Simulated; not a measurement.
# Be2Ge (model cell, started as cuprite): a soft mode frozen in

Which phase does Be2Ge (model cell, started as cuprite) fall into along its unstable mode, and how much energy does it gain?

Method: DFT LDA, scalar-relativistic, plane waves, PAW.

The structure was built from a prototype and need not be the compound's stable phase.

In doubt: the program warns that the response may not be converged on this k-mesh, which bears on the force constants and all frequencies.

## (1) The starting structure

It takes space group Pn-3m (No. 224, cubic). Conventional cell: a = 4.900 Å, b = 4.900 Å, c = 4.900 Å, α = 90.00°, β = 90.00°, γ = 90.00°. Ge has 4 Be at 2.12 Å nearest. Be has 2 Ge at 2.12 Å nearest. Farther neighbours are not listed.

## (2) Phonons on a q mesh

The cell comes from relaxations at this level that are not shown. Stability and thermal properties need the whole zone. Linear response on a 2×2×2 q mesh gives force constants as far as a supercell of that size would.

File input.yaml:

```yaml
crystal:
  lattice:
    - [4.8996017328, 0.0, 0.0]
    - [0.0, 4.8996017328, 0.0]
    - [0.0, 0.0, 4.8996017328]
  atoms:
    - { symbol: Ge, position: [0.0, 0.0, 0.0] }
    - { symbol: Ge, position: [0.5, 0.5, 0.5] }
    - { symbol: Be, position: [0.25, 0.25, 0.25] }
    - { symbol: Be, position: [0.75, 0.75, 0.25] }
    - { symbol: Be, position: [0.75, 0.25, 0.75] }
    - { symbol: Be, position: [0.25, 0.75, 0.75] }
kpoints:
  mp_grid: { grid: [6, 6, 6] }
hamiltonian:
  xc: lda
scf:
  occupations: { method: fixed }
output:
  eigenvalues: true
phonons:
  method: dfpt
  dielectric: true
  rigid_motions: translations
  raman: true
  qmesh: [2, 2, 2]
  temperatures: { t_max: 1000, t_step: 50 }
  qpath:
    path:
      - [[0.0, 0.0, 0.0], [0.0, 0.5, 0.0], [0.5, 0.5, 0.0], [0.0, 0.0, 0.0], [0.5, 0.5, 0.5], [0.0, 0.5, 0.0]]
      - [[0.5, 0.5, 0.5], [0.5, 0.5, 0.0]]
    npoints: 10
```

The run is started by

```bash
dft run input.yaml --threads 8 --pin off --max-ram 14336MiB --backend cpu --events-out ev --progress --plain --runs-dir out
```

Numbers of over 12 decimals in the logs are rounded to 6 here.

Log:

```text
Warning: phonons: the dynamical matrix that this run interpolates holds no multipole term above the dipole-dipole one, and a site of this crystal is no centre of inversion, so its interpolated transverse optical and acoustic branches and sound speeds can stay off near Gamma, and the density of states and the thermodynamics with them. What a run solves at a wave vector of phonons.qpoints, Gamma apart, where the deck admits one, is free of this, and under fd what a larger phonons.supercell samples
Engine: dft, aarch64-unknown-linux-gnu
Pseudopotentials: kind: paw
Pseudopotential: Ge, paw, valence charge 14, recommended cutoff 420 eV (normal), Ge.paw
Pseudopotential: Be, paw, valence charge 2, recommended cutoff 420 eV (normal), Be.paw
Functional definition: SPW92
  exchange = slater_x
  correlation = pw_c
Crystal: 6 atoms, lattice volume = 117.620 Å³
Basis set: ecut = 420 eV, 2325 PW (Γ), exchange–correlation on 72×72×72 points (8 copies of the dense FFT grid, shifted against one another)
Bands: 24, of which v1, the nominal top of the filled ones, is band 18 counted from 1 (17 counted from 0)
Symmetry: 48 space group operations
k-points: 68 of 216 (irreducible under 2 space group operations, time reversal used)
Non-local potential: Ge, projectors of the file, l = 0: 2, l = 1: 2, l = 2: 3, l = 3: 1
Non-local potential: Be, projectors of the file, l = 0: 2, l = 1: 2, l = 2: 1
PAW form: soft (Blöchl's): semilocal exchange-correlation on the pseudo side does not see the compensation charge
PAW frozen core: Ge, regenerated for the run's functional, and the local potential with it (the file was generated under x = pbe(κ = 0.804, μ = 0.219515), c = pbe(β = 0.066725))
PAW frozen core: Be, regenerated for the run's functional, and the local potential with it (the file was generated under x = pbe(κ = 0.804, μ = 0.219515), c = pbe(β = 0.066725))
PAW one-centre angular grid: Ge, 590 points (default); XC on 64 Gauss nodes
PAW one-centre angular grid: Be, 110 points (default); XC on 64 Gauss nodes
Initial density: superposition of atomic densities (neutral atoms: chi_scale 0, normalization atom), corrected by the library's trained network
Initial wavefunctions: pseudopotential atomic-orbital guess
Functional: x = slater, c = lda
SCF iter   1: F=—  HF=-8778.650834 eV  |F-HF|=—  |Δ(HF+E_count)|=         —  Δρ=2.74e-3  dr2=1.12e-2  ethr=1.77e-3  ⟨swp⟩=4.7  Hψ=6617  notcnv=0  defer=203
preconditioner: auto → Resta (q_TF=auto, 2.240 Å⁻¹)  ε∞=5.3  [insulator: Δε(μ)=0.472 eV  Ē_g=6.568 eV  n_scr=26 (ndim 8)  ℏωp=13.7 eV  f_vac=0.000  ε∞_Penn≈5.3]
SCF iter   2: F=—  HF=-8778.643305 eV  |F-HF|=—  |Δ(HF+E_count)|=   7.53e-3  Δρ=1.48e-3  dr2=3.20e-3  ethr=3.12e-5  ⟨swp⟩=3.0  Hψ=3507  notcnv=0  defer=266
SCF iter   3: F=—  HF=-8778.642340 eV  |F-HF|=—  |Δ(HF+E_count)|=   9.65e-4  Δρ=4.03e-4  dr2=1.03e-4  ethr=8.89e-6  ⟨swp⟩=3.0  Hψ=2889  notcnv=0  defer=266
SCF iter   4: F=—  HF=-8778.642305 eV  |F-HF|=—  |Δ(HF+E_count)|=   3.46e-5  Δρ=1.12e-4  dr2=1.79e-5  ethr=2.85e-7  ⟨swp⟩=2.0  Hψ=2693  notcnv=0  defer=138
SCF iter   5: F=—  HF=-8778.642287 eV  |F-HF|=—  |Δ(HF+E_count)|=   1.78e-5  Δρ=4.39e-5  dr2=3.23e-6  ethr=4.96e-8  ⟨swp⟩=2.0  Hψ=2744  notcnv=0  defer=111
SCF iter   6: F=—  HF=-8778.642288 eV  |F-HF|=—  |Δ(HF+E_count)|=   8.77e-7  Δρ=1.92e-5  dr2=5.21e-7  ethr=8.98e-9  ⟨swp⟩=1.0  Hψ=1524  notcnv=0  defer=111
SCF iter   7: F=—  HF=-8778.642288 eV  |F-HF|=—  |Δ(HF+E_count)|=   9.48e-8  Δρ=7.34e-6  dr2=3.85e-8  ethr=1.45e-9  ⟨swp⟩=2.0  Hψ=2203  notcnv=0  defer=111
SCF iter   8: F=—  HF=-8778.642288 eV  |F-HF|=—  |Δ(HF+E_count)|=   1.64e-8  Δρ=2.40e-6  dr2=3.07e-9  ethr=1.07e-10  ⟨swp⟩=2.0  Hψ=2203  notcnv=0  defer=111
SCF iter   9: F=-8778.642288 eV  HF=-8778.642288 eV  |F-HF|=8.00e-11  |Δ(HF+E_count)|=   1.68e-9  Δρ=3.11e-7  dr2=5.40e-11  ethr=1.00e-12  ⟨swp⟩=10.3  Hψ=10785  notcnv=0
SCF 1 converged in 9 iterations: F = -8778.642288 eV  dr2 = 5.40e-11
  greatest PAW one-centre occupation: 0.998 electrons in one spin orbital (limit 2), on the Ge atom at site 1 (counted from 0), in its partial waves of l = 2
DFPT response loops at Γ: preconditioner auto → Resta (q_TF=auto, 2.240 Å⁻¹)  ε∞=11.7 (no band partly filled); β = 1.00, the filter's whole step (`scf.mixing.beta` (0.50) is not read by the response loops at its default; to damp them type it under 1.00, their step now; it binds the ground state too); Broyden in place of MSR1
── the response to a field inside a basis, on 8×8×8 k-points: an SCF that follows is theirs, and a resumed run solves both again ──
Bands: 19, of which v1, the nominal top of the filled ones, is band 18 counted from 1 (17 counted from 0)
k-points: 20
Initial density: handed on by an earlier stage of this run
Initial wavefunctions: pseudopotential atomic-orbital guess (no wavefunctions were taken with the density)
Eigensolver: Dense (20 Hₖ)
SCF iter   1: F=—  HF=-8778.637850 eV  |F-HF|=—  |Δ(HF+E_count)|=         —  Δρ=7.55e-5  dr2=2.61e-6  ethr=1.00e-1
preconditioner: auto → Resta (q_TF=auto, 2.240 Å⁻¹)  ε∞=8.4  [insulator: Δε(μ)=0.517 eV  Ē_g=5.050 eV  n_scr=26 (ndim 8)  ℏωp=13.7 eV  f_vac=0.000  ε∞_Penn≈8.4]
SCF iter   2: F=—  HF=-8778.637847 eV  |F-HF|=—  |Δ(HF+E_count)|=   2.39e-6  Δρ=7.04e-5  dr2=2.68e-6  ethr=7.24e-9
SCF iter   3: F=—  HF=-8778.637847 eV  |F-HF|=—  |Δ(HF+E_count)|=   6.96e-9  Δρ=2.02e-5  dr2=2.59e-7  ethr=7.24e-9
SCF iter   4: F=—  HF=-8778.637847 eV  |F-HF|=—  |Δ(HF+E_count)|=   2.04e-7  Δρ=3.02e-6  dr2=1.10e-8  ethr=7.18e-10
SCF iter   5: F=—  HF=-8778.637847 eV  |F-HF|=—  |Δ(HF+E_count)|=   9.29e-9  Δρ=5.85e-7  dr2=5.65e-10  ethr=3.06e-11
SCF iter   6: F=-8778.637847 eV  HF=-8778.637847 eV  |F-HF|=3.64e-12  |Δ(HF+E_count)|=  1.06e-10  Δρ=1.00e-7  dr2=1.38e-11  ethr=1.57e-12
SCF 1 converged in 6 iterations: F = -8778.637847 eV  dr2 = 1.38e-11
  greatest PAW one-centre occupation: 0.998 electrons in one spin orbital (limit 2), on the Ge atom at site 0 (counted from 0), in its partial waves of l = 2
DFPT response loops at Γ: preconditioner auto → Resta (q_TF=auto, 2.240 Å⁻¹)  ε∞=10.8 (no band partly filled); β = 1.00, the filter's whole step (`scf.mixing.beta` (0.50) is not read by the response loops at its default; to damp them type it under 1.00, their step now; it binds the ground state too); Broyden in place of MSR1
DFPT response loops at Γ: mixed as the last ones told, above
[...]
k-point 0: bands = [... 14 lower, 1.3017, 2.8416, 2.8416, 2.8416, 3.2780, 3.2780, 5.7191, 7.6147, ... 2 higher]
  k-point 1: bands = [... 14 lower, 1.3973, 2.2352, 2.7586, 2.7586, 3.4364, 4.1859, 6.4508, 6.9061, ... 2 higher]
  k-point 2: bands = [... 14 lower, 1.6626, 1.6626, 2.5031, 2.5031, 3.9085, 5.7242, 5.8137, 7.1533, ... 2 higher]
  k-point 67: bands = [... 14 lower, 0.5633, 0.6310, 0.6310, 0.6310, 6.4757, 6.4757, 6.4757, 9.0290, ... 2 higher]
--- Phonons (Γ-DFPT): 2 representative perturbations + reference, on 68 of 216 k-points (Σ response iterations 6) ---
  k mesh reduced under 2 symmetry operations, with k and −k counted as one. Each operation leaves every solved perturbation unchanged. A smaller set is not considered because the run solves the response to a homogeneous field
  ASR residual: 1.007e-4 → 0.000e0 eV/Å²; symmetrization residual: 2.589e-6 eV/Å²
  ASR residual per site (eV/Å²): 1.01e-4 1.01e-4 2.43e-5 2.43e-5 2.43e-5 2.43e-5
  Γ frequencies (cm⁻¹): -75.97 -75.97 -75.97 -63.19 -63.19 -63.19 0.00 0.00 0.00 196.97 196.97 196.97 295.35 295.35 725.45 734.01 734.01 734.01
  ε∞ (high-frequency dielectric tensor):
       11.417623    -0.000000     0.000000
       -0.000000    11.417623     0.000000
        0.000000     0.000000    11.417623
  softest optical mode at Γ: -75.97 cm⁻¹; the repairs (sum rule, projections) moved no ω² at Γ by more than (1.70 cm⁻¹)²
  Born effective charges Z* (e; rows j = field, columns β = displacement):
    site 0:
        -2.54552   -0.00000   -0.00000
        -0.00000   -2.54552   -0.00000
         0.00000    0.00000   -2.54552
    site 1:
        -2.54552   -0.00000   -0.00000
        -0.00000   -2.54552   -0.00000
        -0.00000    0.00000   -2.54552
    site 2:
         1.27276    0.45797    0.45797
         0.45797    1.27276    0.45797
         0.45797    0.45797    1.27276
    site 3:
         1.27276    0.45797   -0.45797
         0.45797    1.27276   -0.45797
        -0.45797   -0.45797    1.27276
    site 4:
         1.27276   -0.45797    0.45797
        -0.45797    1.27276   -0.45797
         0.45797   -0.45797    1.27276
    site 5:
         1.27276   -0.45797   -0.45797
        -0.45797    1.27276    0.45797
        -0.45797    0.45797    1.27276
  Z* charge neutrality: 9.448e-4 e pre-enforcement
  solved inside a basis spanned on kpoints, on 8×8×8 k-points transformed towards the longest dipole: ε∞ is read to err by 4.6e-2, Z* by 1.9e-2 e (field_mesh: kpoints solves on kpoints); Z* is corrected for what the basis lacks
  Raman tensors (in the event stream and the table raman_tensors.tsv): an entry may err by 8.2e-1 Å², one of the second-order susceptibility by 1.1e-18 pm/V (basis, points and sum rule); their sum over the sites missed zero by 1.776e-15 Å² ahead of its enforcement
  optical modes at Γ without the LO–TO term, one row a degenerate level:
      ω (cm⁻¹)  modes    IR ((D/Å)²/amu)  static Raman (Å⁴/amu)  depolarisation
        -75.97      3             0.0000                 0.0000               —
        -63.19      3            16.4304                 0.0000               —
        196.97      3             0.0000               308.0227           0.750
        295.35      2             0.0000                 0.0000               —
        725.45      1             0.0000                 0.0000               —
        734.01      3            58.5681                 0.0000               —
  optical modes at Γ + LO–TO along q̂ = [1.0000, 0.0000, 0.0000]:
      ω (cm⁻¹)  modes    IR ((D/Å)²/amu)  static Raman (Å⁴/amu)  depolarisation
        -75.97      3             0.0000                 0.0000               —
        -63.19      2            10.9536                 0.0000               —
         65.02      1             4.8886                 0.0000               —
        196.97      3             0.0000               308.0227           0.750
        295.35      2             0.0000                 0.0000               —
        725.45      1             0.0000                 0.0000               —
        734.01      2            39.0454                 0.0000               —
        755.15      1            20.1109                 0.0000               —
  optical modes at Γ + LO–TO along q̂ = [0.0000, 1.0000, 0.0000]:
      ω (cm⁻¹)  modes    IR ((D/Å)²/amu)  static Raman (Å⁴/amu)  depolarisation
        -75.97      3             0.0000                 0.0000               —
        -63.19      2            10.9536                 0.0000               —
         65.02      1             4.8886                 0.0000               —
        196.97      3             0.0000               308.0227           0.750
        295.35      2             0.0000                 0.0000               —
        725.45      1             0.0000                 0.0000               —
        734.01      2            39.0454                 0.0000               —
        755.15      1            20.1109                 0.0000               —
  optical modes at Γ + LO–TO along q̂ = [0.0000, 0.0000, 1.0000]:
      ω (cm⁻¹)  modes    IR ((D/Å)²/amu)  static Raman (Å⁴/amu)  depolarisation
        -75.97      3             0.0000                 0.0000               —
        -63.19      2            10.9536                 0.0000               —
         65.02      1             4.8886                 0.0000               —
        196.97      3             0.0000               308.0227           0.750
        295.35      2             0.0000                 0.0000               —
        725.45      1             0.0000                 0.0000               —
        734.01      2            39.0454                 0.0000               —
        755.15      1            20.1109                 0.0000               —
--- Phonons (arbitrary-q DFPT): 4 irreducible q on the 2×2×2 mesh ---
  q = [0.0000, 0.0000, 0.0000] (star 1, of the zone-centre solve; hermiticity 3.83e-7, symmetrization 1.83e-7): -75.97 -75.97 -75.97 -63.19 -63.19 -63.19 -0.00 0.00 0.00 196.97 196.97 196.97 295.35 295.35 725.45 734.01 734.01 734.01
  q = [0.0000, 0.0000, -0.5000] (star 3, 4 solved perturbations in 284 linear systems a pass and spin channel, the states on 112 of 216 k-point pairs; hermiticity 1.25e-7, symmetrization 6.45e-13): -61.68 -61.68 -33.16 -33.16 61.26 61.26 125.49 125.49 151.72 151.72 180.69 180.69 199.38 199.38 735.02 735.02 738.76 738.76
  q = [0.0000, -0.5000, -0.5000] (star 3, 4 solved perturbations in 284 linear systems a pass and spin channel, the states on 112 of 216 k-point pairs; hermiticity 2.06e-7, symmetrization 1.52e-13): -70.27 -70.27 -38.27 -38.27 58.87 58.87 73.67 73.67 133.03 133.03 210.65 210.65 211.20 211.20 736.32 736.32 744.79 744.79
  q = [-0.5000, -0.5000, -0.5000] (star 1, 2 solved perturbations in 108 linear systems a pass and spin channel, the states on 68 of 216 k-point pairs; hermiticity 1.37e-7, symmetrization 1.01e-12): -69.44 -69.44 -69.44 -33.76 -33.76 -33.76 109.26 109.26 112.58 112.58 112.58 197.88 197.88 197.88 720.98 738.34 738.34 738.34
  sum rule: each row above includes the acoustic sum rule's correction from the zone centre's row sums; it moved no ω² by more than (1.21 cm⁻¹)²
  mesh force constants: q→R imaginary residual 1.97e-17; ASR residual 1.007e-4 → 0.000e0 eV/Å²; symmetrization residual 8.882e-15 eV/Å²
  interpolated dispersion: 63 rows × 18 modes
  density of states and harmonic sums: on the 14×14×14 q-mesh, interpolated from the force constants of a 2×2×2 supercell (with the dipole–dipole term)
  largest difference from the sums on the solved wave vectors: F 2.31e-1 eV, S 2.93e-4 and C_V 6.21e-5 eV/K
  zero-point energy: 0.267356 eV/cell   skipped modes (ω ≤ 0): 516, of them read as no rigid motion or as one in doubt: 513 (4.153e0 modes/cell left out, lowest -94.90 cm⁻¹)   left out of the sums: 2.31e-1 of the cell's modes: C_V's classical limit lies that fraction below 3 k_B per atom; for a crystal, a wire or a layer, F and S can be off by more, and a phonons.interpolated_qmesh denser along its periods is the remedy for the sampling
[key lines of the parts left out:]
SCF converged after 9 iterations
Free energy (F): -8778.642288 eV
Fermi energy:    2.841594 eV
```

The job ended after 96 s (8 threads of Arm Neoverse V2, shared host; peak memory 2.2 GiB).

In the SCF lines HF is the Harris–Foulkes energy and dr2 the Hartree energy of the density residual, in eV; the loop may stop once dr2 is under the threshold and the program's other checks hold. Hψ counts applications of the Hamiltonian.

This step gave:

* gap on the k-mesh: 0.4364 eV
* volume per atom: 19.60 Å³
* sum-rule residual before enforcement: 1.01e-4 eV/Å²
* miss of the charge sum rule: 9.45e-4 e
* estimated error of the dielectric tensor: 0.04578
* estimated error of the Born charges: 0.01894 e
* lowest frequency on the path: -95.12 cm⁻¹
* point group: m-3m
* highest frequency on the path or at a solved wavevector: 755.2 cm⁻¹
* highest optical mode at the zone centre (no LO-TO term): 734.0 cm⁻¹
* lowest optical zone-centre mode: -75.97 cm⁻¹
* mean high-frequency dielectric constant: 11.42
* largest Born charge (third of the trace): -2.546 e
* top of the zone-centre spectrum with the field: 755.1 cm⁻¹
* lowest mode on the q mesh (acoustic modes at Γ apart): -75.97 cm⁻¹

Frequencies (cm⁻¹) solved at each irreducible wavevector; negative means imaginary. Frequencies by wavevector, by row:

| q in reciprocal lattice units | star | mode 1 | mode 2 | mode 3 | mode 4 | mode 16 | mode 17 | mode 18 |
| --- | --- | --- | --- | --- | --- | --- | --- | --- |
| 0 0 0 | 1 | -76 | -76 | -76 | -63.2 | 734 | 734 | 734 |
| 0 0 -0.5 | 3 | -61.7 | -61.7 | -33.2 | -33.2 | 735 | 738.8 | 738.8 |
| 0 -0.5 -0.5 | 3 | -70.3 | -70.3 | -38.3 | -38.3 | 736.3 | 744.8 | 744.8 |
| -0.5 -0.5 -0.5 | 1 | -69.4 | -69.4 | -69.4 | -33.8 | 738.3 | 738.3 | 738.3 |

Interpolated from a 2×2×2 q mesh, with the LO-TO term (at Γ the limit along the path; where Γ stands inside the path, tables give the limit on arrival). The phonon branches at the labelled points (cm⁻¹):

| point | branch 1 | branch 2 | branch 3 | branch 4 | branch 15 | branch 16 | branch 17 | branch 18 |
| --- | --- | --- | --- | --- | --- | --- | --- | --- |
| Γ | -76 | -76 | -76 | -63 | 725 | 734 | 734 | 755 |
| halfway | -66 | -66 | -46 | -46 | 729 | 734 | 734 | 750 |
| X | -62 | -62 | -33 | -33 | 735 | 735 | 739 | 739 |
| halfway | -71 | -71 | -27 | -27 | 735 | 735 | 742 | 742 |
| M | -70 | -70 | -38 | -38 | 736 | 736 | 745 | 745 |
| halfway | -95 | -46 | -43 | -26 | 731 | 734 | 737 | 748 |
| Γ | -76 | -76 | -76 | -63 | 725 | 734 | 734 | 755 |
| halfway | -73 | -73 | -71 | 19 | 733 | 737 | 737 | 744 |
| R | -69 | -69 | -69 | -34 | 721 | 738 | 738 | 738 |
| halfway | -68 | -55 | -49 | -42 | 735 | 737 | 739 | 740 |
| X | -62 | -62 | -33 | -33 | 735 | 735 | 739 | 739 |
| jump to R | -69 | -69 | -69 | -34 | 721 | 738 | 738 | 738 |
| halfway | -62 | -62 | -48 | -48 | 732 | 737 | 737 | 742 |
| M | -70 | -70 | -38 | -38 | 736 | 736 | 745 | 745 |

Symmetry leaves 4 wavevectors to solve. The lowest mode among them, the acoustic zeros apart, lies at Γ and is imaginary, 76.0i cm⁻¹, so the energy falls along it. Between them the interpolated path dips to 95i cm⁻¹.

The log warns of the k mesh: “the force constants stand on the 6×6×6 k-mesh, whose period is 10.48 times the interband length at k = (0.0000, 0.0000, 0.0000), direct gap 0.436 eV, under 14: take them and everything formed from them as unconverged”.

[end of part 1 of 3]

[Logs are printed without paths, hosts, clocks, repeated set-up lines and the standing remarks that a program may print on its own settings, such as how far it seeks lower states.]

[Hosts, paths, dates, database ids (printed as entryN), source tags and the programs' standing remarks are cut or masked in the printed files.]
